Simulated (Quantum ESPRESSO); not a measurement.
# Work-function anisotropy of V, part 5 of 6

Which face of V holds its electrons most tightly, and does packing explain the order?

Quantum ESPRESSO 7.5; plane-wave DFT, PBE, PseudoDojo norm-conserving pseudopotentials.

So far. Step 7 (Relaxing the ions of (100), PBE): The relaxation lowers the energy by 67 meV an atom. On the free atoms the largest force ends at 0.000 eV/Å. Step 11 (Electrostatic potential of (100)): On (100) the work function under LDA lies +0.27 eV from PBE's.

**12. Relaxing the ions of (111), PBE**

Level of this step: plane-wave DFT, PBE, GBRV ultrasoft pseudopotentials (Quantum ESPRESSO 7.5).

System of this step: V(111), 9 layers. The cell holds 9 atoms: 9 V. Cell: a = 4.271 Å, b = 4.271 Å, c = 22.974 Å, α = 90.0°, β = 90.0°, γ = 60.0°. It derives from V. Vacuum lies along c.

Input file 111.relax.in:

```
&control
  prefix = '111.relax'
  outdir = './out'
  pseudo_dir = './pseudo'
  nstep = 40
  forc_conv_thr = 0.001
  calculation = 'relax'
/
&system
  ibrav = 0
  nat = 9
  ntyp = 1
  ecutwfc = 40
  ecutrho = 200
  occupations = 'smearing'
  smearing = 'mv'
  degauss = 0.02
/
&electrons
  conv_thr = 1e-07
  mixing_beta = 0.4
  electron_maxstep = 120
  mixing_mode = 'local-TF'
/
&ions
/
ATOMIC_SPECIES
  V   50.9415  v_pbe_v1.4.uspp.F.UPF
CELL_PARAMETERS angstrom
  4.27092495836675 0.00000000000000 0.00000000000000
  2.13546247918337 3.69872951160260 0.00000000000000
  0.00000000000000 0.00000000000000 22.97439125181068
ATOMIC_POSITIONS crystal
  V   0.333333333300 0.333333333300 0.348213796497
  V   0.666666666700 0.666666666700 0.386160347373
  V   0.000000000000 0.000000000000 0.424106898248 0 0 0
  V   0.333333333300 0.333333333300 0.462053449124 0 0 0
  V   0.666666666700 0.666666666700 0.500000000000 0 0 0
  V   0.000000000000 0.000000000000 0.537946550876 0 0 0
  V   0.333333333300 0.333333333300 0.575893101752 0 0 0
  V   0.666666666700 0.666666666700 0.613839652627
  V   0.000000000000 0.000000000000 0.651786203503
K_POINTS automatic
  6 6 1 0 0 0
```

On the command line:

```sh
> OMP_NUM_THREADS=1 mpirun -n 4 pw.x -nk 2 -in 111.relax.in > 111.relax.out
```

The program printed:

```text
[banner, memory and clock lines left out]
Program PWSCF v.7.5 starts

          URL

     Message from routine setup:
     using ibrav=0 with symmetry is DISCOURAGED, use correct ibrav instead

     bravais-lattice index     =            0
     lattice parameter (alat)  =       8.0709  a.u.
     unit-cell volume          =    2449.1485 (a.u.)^3
     number of atoms/cell      =            9
     number of atomic types    =            1
     number of electrons       =       117.00
     number of Kohn-Sham states=           71
     kinetic-energy cutoff     =      40.0000  Ry
     charge density cutoff     =     200.0000  Ry
     scf convergence threshold =      1.0E-07
     mixing beta               =       0.4000
     number of iterations used =            8  local-TF  mixing
     energy convergence thresh.=      1.0E-04
     force convergence thresh. =      1.0E-03
     Exchange-correlation=  SLA  PW   PBX  PBC
                           (   1   4   3   4   0   0   0)
     nstep                     =           40

     celldm(1)=   8.070878  celldm(2)=   0.000000  celldm(3)=   0.000000
     celldm(4)=   0.000000  celldm(5)=   0.000000  celldm(6)=   0.000000

     crystal axes: (cart. coord. in units of alat)
               a(1) = (   1.000000   0.000000   0.000000 )
               a(2) = (   0.500000   0.866025   0.000000 )
               a(3) = (   0.000000   0.000000   5.379254 )

     reciprocal axes: (cart. coord. in units 2 pi/alat)
               b(1) = (  1.000000 -0.577350  0.000000 )
               b(2) = (  0.000000  1.154701  0.000000 )
               b(3) = (  0.000000  0.000000  0.185899 )

     PseudoPot. # 1 for V  read from file:
     ./pseudo/v_pbe_v1.4.uspp.F.UPF
     Pseudo is Ultrasoft + core correction, Zval = 13.0
     Generated by new atomic code, or converted to UPF format
     Using radial grid of  853 points,  6 beta functions with:
                l(1) =   0
                l(2) =   0
                l(3) =   1
                l(4) =   1
                l(5) =   2
                l(6) =   2
     Q(r) pseudized with  8 coefficients,  rinner =    1.100   1.100   1.100
                                                       1.100   1.100

     atomic species   valence    mass     pseudopotential
     V                13.00    50.94150     V ( 1.00)

     12 Sym. Ops., with inversion, found ( 6 have fractional translation)

   Cartesian axes

     site n.     atom                  positions (alat units)
         1        V      tau(   1) = (   0.5000000   0.2886751   1.8731305  )
         2        V      tau(   2) = (   1.0000000   0.5773503   2.0772547  )
         3        V      tau(   3) = (   0.0000000   0.0000000   2.2813788  )
         4        V      tau(   4) = (   0.5000000   0.2886751   2.4855030  )
         5        V      tau(   5) = (   1.0000000   0.5773503   2.6896271  )
         6        V      tau(   6) = (   0.0000000   0.0000000   2.8937513  )
         7        V      tau(   7) = (   0.5000000   0.2886751   3.0978754  )
         8        V      tau(   8) = (   1.0000000   0.5773503   3.3019996  )
         9        V      tau(   9) = (   0.0000000   0.0000000   3.5061237  )

     number of k points=     7  Marzari-Vanderbilt smearing, width (Ry)=  0.0200
                       cart. coord. in units 2pi/alat
        k(    1) = (   0.0000000   0.0000000   0.0000000), wk =   0.0555556
        k(    2) = (   0.0000000   0.1924501   0.0000000), wk =   0.3333333
        k(    3) = (   0.0000000   0.3849002   0.0000000), wk =   0.3333333
        k(    4) = (   0.0000000  -0.5773503   0.0000000), wk =   0.1666667
        k(    5) = (   0.1666667   0.2886751   0.0000000), wk =   0.3333333
        k(    6) = (   0.1666667  -0.6735753   0.0000000), wk =   0.6666667
        k(    7) = (   0.3333333  -0.5773503   0.0000000), wk =   0.1111111

     Dense  grid:   117051 G-vectors     FFT dimensions: (  45,  45, 200)

     Smooth grid:    83659 G-vectors     FFT dimensions: (  36,  36, 180)

     Check: negative core charge=   -0.000003

     Initial potential from superposition of free atoms

     starting charge     116.9890, renormalised to     117.0000

     negative rho (up, down):  8.597E-03 0.000E+00
     Starting wfcs are   90 randomized atomic wfcs

     per-process dynamical memory:    78.9 Mb

     Self-consistent Calculation

     iteration #  1     ecut=    40.00 Ry     beta= 0.40
     Davidson diagonalization with overlap
     ethr =  1.00E-02,  avg # of iterations =  2.1

     negative rho (up, down):  9.319E-03 0.000E+00

     total energy              =   -1304.97214583 Ry
     estimated scf accuracy    <      15.88534401 Ry

     iteration #  2     ecut=    40.00 Ry     beta= 0.40
     Davidson diagonalization with overlap
     ethr =  1.00E-02,  avg # of iterations =  1.9

     negative rho (up, down):  9.926E-03 0.000E+00

     total energy              =   -1305.26026719 Ry
     estimated scf accuracy    <       1.66907051 Ry

     iteration #  3     ecut=    40.00 Ry     beta= 0.40
     Davidson diagonalization with overlap
     ethr =  1.43E-03,  avg # of iterations =  4.3

     negative rho (up, down):  1.053E-02 0.000E+00

     total energy              =   -1305.30482068 Ry
     estimated scf accuracy    <       1.50761556 Ry

     iteration #  4     ecut=    40.00 Ry     beta= 0.40
     Davidson diagonalization with overlap
     ethr =  1.29E-03,  avg # of iterations =  1.1

     negative rho (up, down):  1.188E-02 0.000E+00

     total energy              =   -1305.15796674 Ry
     estimated scf accuracy    <       1.49210450 Ry

     iteration #  5     ecut=    40.00 Ry     beta= 0.40
     Davidson diagonalization with overlap
     ethr =  1.28E-03,  avg # of iterations =  2.4

     negative rho (up, down):  1.104E-02 0.000E+00

     total energy              =   -1305.23404631 Ry
     estimated scf accuracy    <       0.29974570 Ry

     iteration #  6     ecut=    40.00 Ry     beta= 0.40
     Davidson diagonalization with overlap
     ethr =  2.56E-04,  avg # of iterations =  3.6

     negative rho (up, down):  1.031E-02 0.000E+00

     total energy              =   -1305.23613461 Ry
     estimated scf accuracy    <       0.38152785 Ry

     iteration #  7     ecut=    40.00 Ry     beta= 0.40
     Davidson diagonalization with overlap
     ethr =  2.56E-04,  avg # of iterations =  8.1

     negative rho (up, down):  1.059E-02 0.000E+00

     total energy              =   -1305.22014131 Ry
     estimated scf accuracy    <       0.24852074 Ry

     iteration #  8     ecut=    40.00 Ry     beta= 0.40
     Davidson diagonalization with overlap
[...]
Check: negative core charge=   -0.000003

     negative rho (up, down):  1.239E-02 0.000E+00

     per-process dynamical memory:    90.9 Mb

     Self-consistent Calculation

     iteration #  1     ecut=    40.00 Ry     beta= 0.40
     Davidson diagonalization with overlap
     ethr =  1.00E-06,  avg # of iterations =  5.0

     negative rho (up, down):  1.237E-02 0.000E+00

     total energy              =   -1305.28119536 Ry
     estimated scf accuracy    <       0.00098777 Ry

     iteration #  2     ecut=    40.00 Ry     beta= 0.40
     Davidson diagonalization with overlap
     ethr =  8.44E-07,  avg # of iterations =  2.1

     negative rho (up, down):  1.236E-02 0.000E+00

     total energy              =   -1305.28124719 Ry
     estimated scf accuracy    <       0.00082033 Ry

     iteration #  3     ecut=    40.00 Ry     beta= 0.40
     Davidson diagonalization with overlap
     ethr =  7.01E-07,  avg # of iterations =  1.0

     negative rho (up, down):  1.235E-02 0.000E+00

     total energy              =   -1305.28128517 Ry
     estimated scf accuracy    <       0.00001579 Ry

     iteration #  4     ecut=    40.00 Ry     beta= 0.40
     Davidson diagonalization with overlap
     ethr =  1.35E-08,  avg # of iterations =  5.0

     negative rho (up, down):  1.235E-02 0.000E+00

     total energy              =   -1305.28129075 Ry
     estimated scf accuracy    <       0.00001985 Ry

     iteration #  5     ecut=    40.00 Ry     beta= 0.40
     Davidson diagonalization with overlap
     ethr =  1.35E-08,  avg # of iterations =  1.0

     negative rho (up, down):  1.233E-02 0.000E+00

     total energy              =   -1305.28128870 Ry
     estimated scf accuracy    <       0.00001286 Ry

     iteration #  6     ecut=    40.00 Ry     beta= 0.40
     Davidson diagonalization with overlap
     ethr =  1.10E-08,  avg # of iterations =  5.0

     negative rho (up, down):  1.232E-02 0.000E+00

     total energy              =   -1305.28128825 Ry
     estimated scf accuracy    <       0.00002434 Ry

     iteration #  7     ecut=    40.00 Ry     beta= 0.40
     Davidson diagonalization with overlap
     ethr =  1.10E-08,  avg # of iterations =  4.1

     negative rho (up, down):  1.232E-02 0.000E+00

     total energy              =   -1305.28129047 Ry
     estimated scf accuracy    <       0.00000113 Ry

     iteration #  8     ecut=    40.00 Ry     beta= 0.40
     Davidson diagonalization with overlap
     ethr =  9.66E-10,  avg # of iterations =  4.4

     negative rho (up, down):  1.232E-02 0.000E+00

     total energy              =   -1305.28129059 Ry
     estimated scf accuracy    <       0.00000223 Ry

     iteration #  9     ecut=    40.00 Ry     beta= 0.40
     Davidson diagonalization with overlap
     ethr =  9.66E-10,  avg # of iterations =  1.0

     negative rho (up, down):  1.233E-02 0.000E+00

     total energy              =   -1305.28129021 Ry
     estimated scf accuracy    <       0.00000226 Ry

     iteration # 10     ecut=    40.00 Ry     beta= 0.40
     Davidson diagonalization with overlap
     ethr =  9.66E-10,  avg # of iterations =  5.0

     negative rho (up, down):  1.233E-02 0.000E+00

     total energy              =   -1305.28129044 Ry
     estimated scf accuracy    <       0.00000047 Ry

     iteration # 11     ecut=    40.00 Ry     beta= 0.40
     Davidson diagonalization with overlap
     ethr =  4.01E-10,  avg # of iterations =  1.1

     negative rho (up, down):  1.234E-02 0.000E+00

     total energy              =   -1305.28129037 Ry
     estimated scf accuracy    <       0.00000029 Ry

     iteration # 12     ecut=    40.00 Ry     beta= 0.40
     Davidson diagonalization with overlap
     ethr =  2.45E-10,  avg # of iterations =  4.6

     negative rho (up, down):  1.236E-02 0.000E+00

     total energy              =   -1305.28129036 Ry
     estimated scf accuracy    <       0.00000014 Ry

     iteration # 13     ecut=    40.00 Ry     beta= 0.40
     Davidson diagonalization with overlap
     ethr =  1.19E-10,  avg # of iterations =  4.1

     negative rho (up, down):  1.237E-02 0.000E+00

     total energy              =   -1305.28129036 Ry
     estimated scf accuracy    <       0.00000003 Ry

     iteration # 14     ecut=    40.00 Ry     beta= 0.40
     Davidson diagonalization with overlap
     ethr =  2.90E-11,  avg # of iterations =  4.3

     negative rho (up, down):  1.238E-02 0.000E+00

     total energy              =   -1305.28129035 Ry
     estimated scf accuracy    <       0.00000001 Ry

     iteration # 15     ecut=    40.00 Ry     beta= 0.40
     Davidson diagonalization with overlap
     ethr =  1.27E-11,  avg # of iterations =  5.0

     negative rho (up, down):  1.239E-02 0.000E+00

     total energy              =   -1305.28129033 Ry
     estimated scf accuracy    <       0.00000003 Ry

     iteration # 16     ecut=    40.00 Ry     beta= 0.40
     Davidson diagonalization with overlap
     ethr =  1.27E-11,  avg # of iterations =  2.3

     negative rho (up, down):  1.239E-02 0.000E+00

     End of self-consistent calculation

          k = 0.0000 0.0000 0.0000 ( 10425 PWs)   bands (ev):

   -60.6759 -60.6518 -60.5370 -60.5312 -60.3770 -60.3575 -60.3363 -60.2607
   -60.1839 -34.8444 -34.8083 -34.6350 -34.6333 -34.6333 -34.6210 -34.6210
   -34.5651 -34.5651 -34.5621 -34.5621 -34.4376 -34.4180 -34.3585 -34.3585
   -34.3234 -34.1933 -34.1933 -34.0242 -34.0242 -33.9855 -33.9855 -33.9003
   -33.9003 -33.8636 -33.8167 -33.7535  -2.9805  -1.6317   0.1909   0.2622
     0.2622   0.9416   0.9416   1.6997   1.8054   1.8054   1.8056   1.8144
     1.8144   1.9689   2.0567   2.0567   2.4135   2.4135   2.4691   2.5673
     2.5673   2.9075   3.2049   3.2049   3.2449   3.4929   3.4929   4.4460
     4.5276   4.8816   4.8816   4.9419   4.9419   5.2708   5.2708

          k = 0.0000 0.1925 0.0000 ( 10428 PWs)   bands (ev):

   -60.6617 -60.6391 -60.5412 -60.5346 -60.3854 -60.3649 -60.3285 -60.2634
   -60.1934 -34.8603 -34.8262 -34.7367 -34.6983 -34.6939 -34.6734 -34.6361
   -34.4843 -34.4838 -34.4707 -34.4610 -34.4350 -34.4285 -34.3583 -34.3448
   -34.2913 -34.1802 -34.1592 -34.0566 -34.0358 -34.0260 -33.9884 -33.9472
   -33.8986 -33.8574 -33.7994 -33.7554  -2.6246  -1.3366   0.2658   0.4260
     0.4463   0.8685   1.0928   1.2491   1.3352   1.5316   1.7165   1.7849
     1.9493   1.9821   2.0913   2.2608   2.3598   2.6263   2.6732   2.7653
     2.9263   2.9688   3.1899   3.2512   3.3978   3.4751   3.8496   4.3840
     4.6152   4.7020   4.7788   4.8451   4.8545   5.1924   5.2910

          k = 0.0000 0.3849 0.0000 ( 10462 PWs)   bands (ev):

   -60.6265 -60.6083 -60.5536 -60.5451 -60.4050 -60.3821 -60.3072 -60.2690
   -60.2171 -34.9006 -34.8605 -34.8272 -34.7764 -34.7028 -34.6504 -34.6070
   -34.5086 -34.4531 -34.4511 -34.4223 -34.3907 -34.3490 -34.3163 -34.2626
   -34.2386 -34.1711 -34.1516 -34.1506 -34.0851 -34.0346 -34.0030 -33.9967
   -33.8944 -33.8433 -33.7777 -33.7616  -1.6488  -0.5839   0.3069   0.4934
     0.7470   0.8042   0.9344   1.0971   1.2561   1.4787   1.7563   1.8499
     2.0062   2.0499   2.0544   2.1358   2.3354   2.6395   2.7874   2.8557
     2.9675   3.0479   3.1116   3.4260   3.6155   3.7129   3.9288   4.3497
     4.4216   4.5975   4.7292   4.9062   4.9145   5.0882   5.2121

          k = 0.0000-0.5774 0.0000 ( 10470 PWs)   bands (ev):

   -60.5976 -60.5863 -60.5665 -60.5583 -60.4166 -60.3924 -60.2881 -60.2743
   -60.2345 -34.9218 -34.8730 -34.8602 -34.8052 -34.7062 -34.6040 -34.5240
   -34.5098 -34.4699 -34.4537 -34.4233 -34.4227 -34.3646 -34.3005 -34.2835
   -34.2158 -34.1396 -34.1304 -34.1268 -34.0992 -34.0466 -34.0439 -34.0027
   -33.8919 -33.8330 -33.7738 -33.7605  -0.3626  -0.3242  -0.0602   0.2234
     0.3454   0.9493   1.0403   1.3955   1.4183   1.5841   1.7387   1.9284
     2.1051   2.1923   2.2187   2.3614   2.3721   2.3847   2.6102   2.6473
     2.7186   2.7808   2.9568   3.1264   3.6148   3.6991   4.0308   4.1673
     4.4472   4.7000   4.7253   4.8986   5.1180   5.3055   5.3860

          k = 0.1667 0.2887 0.0000 ( 10476 PWs)   ba
[key lines of the parts left out:]
the Fermi energy is     3.1476 ev
convergence has been achieved in  17 iterations
```

Elapsed: 42 min, on 4 MPI ranks of AMD EPYC 7571, shared host; peak memory 0.82 GiB.

The steps of the relaxation:

```
step  energy less that of the first step (eV)  largest force (eV/Å)
   1                                   0.0000                1.5694
   2                                  -0.1152                1.4646
   3                                  -0.2340                1.3396
   4                                  -0.3950                1.1333
   5                                  -0.5906                0.7707
   6                                  -0.7520                0.3798
   7                                  -0.7652                0.2775
   8                                  -0.7702                0.2275
   9                                  -0.7743                0.1729
  10                                  -0.7783                0.0887
  11                                  -0.7797                0.0033
  12                                  -0.7797                0.0001
```

The atoms that moved most (Å):

```
atom     dx     dy      dz  length
  V9  0.000  0.000  -0.344   0.344
  V1  0.000  0.000   0.344   0.344
  V2  0.000  0.000   0.222   0.222
  V8  0.000  0.000  -0.222   0.222
```

The relaxation lowers the energy by 87 meV an atom. On the free atoms the largest force ends at 0.000 eV/Å.

Numbers from this step:

* free energy: -17759.2662 eV
* Fermi energy: 3.188 eV

(Part 5 of 6 ends here.)

[Logs are printed without paths, hosts, clocks, repeated set-up lines and the standing remarks that a program may print on its own settings, such as how far it seeks lower states.]

[Hosts, paths, dates, database ids (printed as entryN), source tags and the programs' standing remarks are cut or masked in the printed files.]

[Maps of the electrostatic potential energy from the unnamed code leave out the sawtooth potential of an applied field or a dipole correction, so their vacuum need not be flat; planar profiles and work functions include it.]
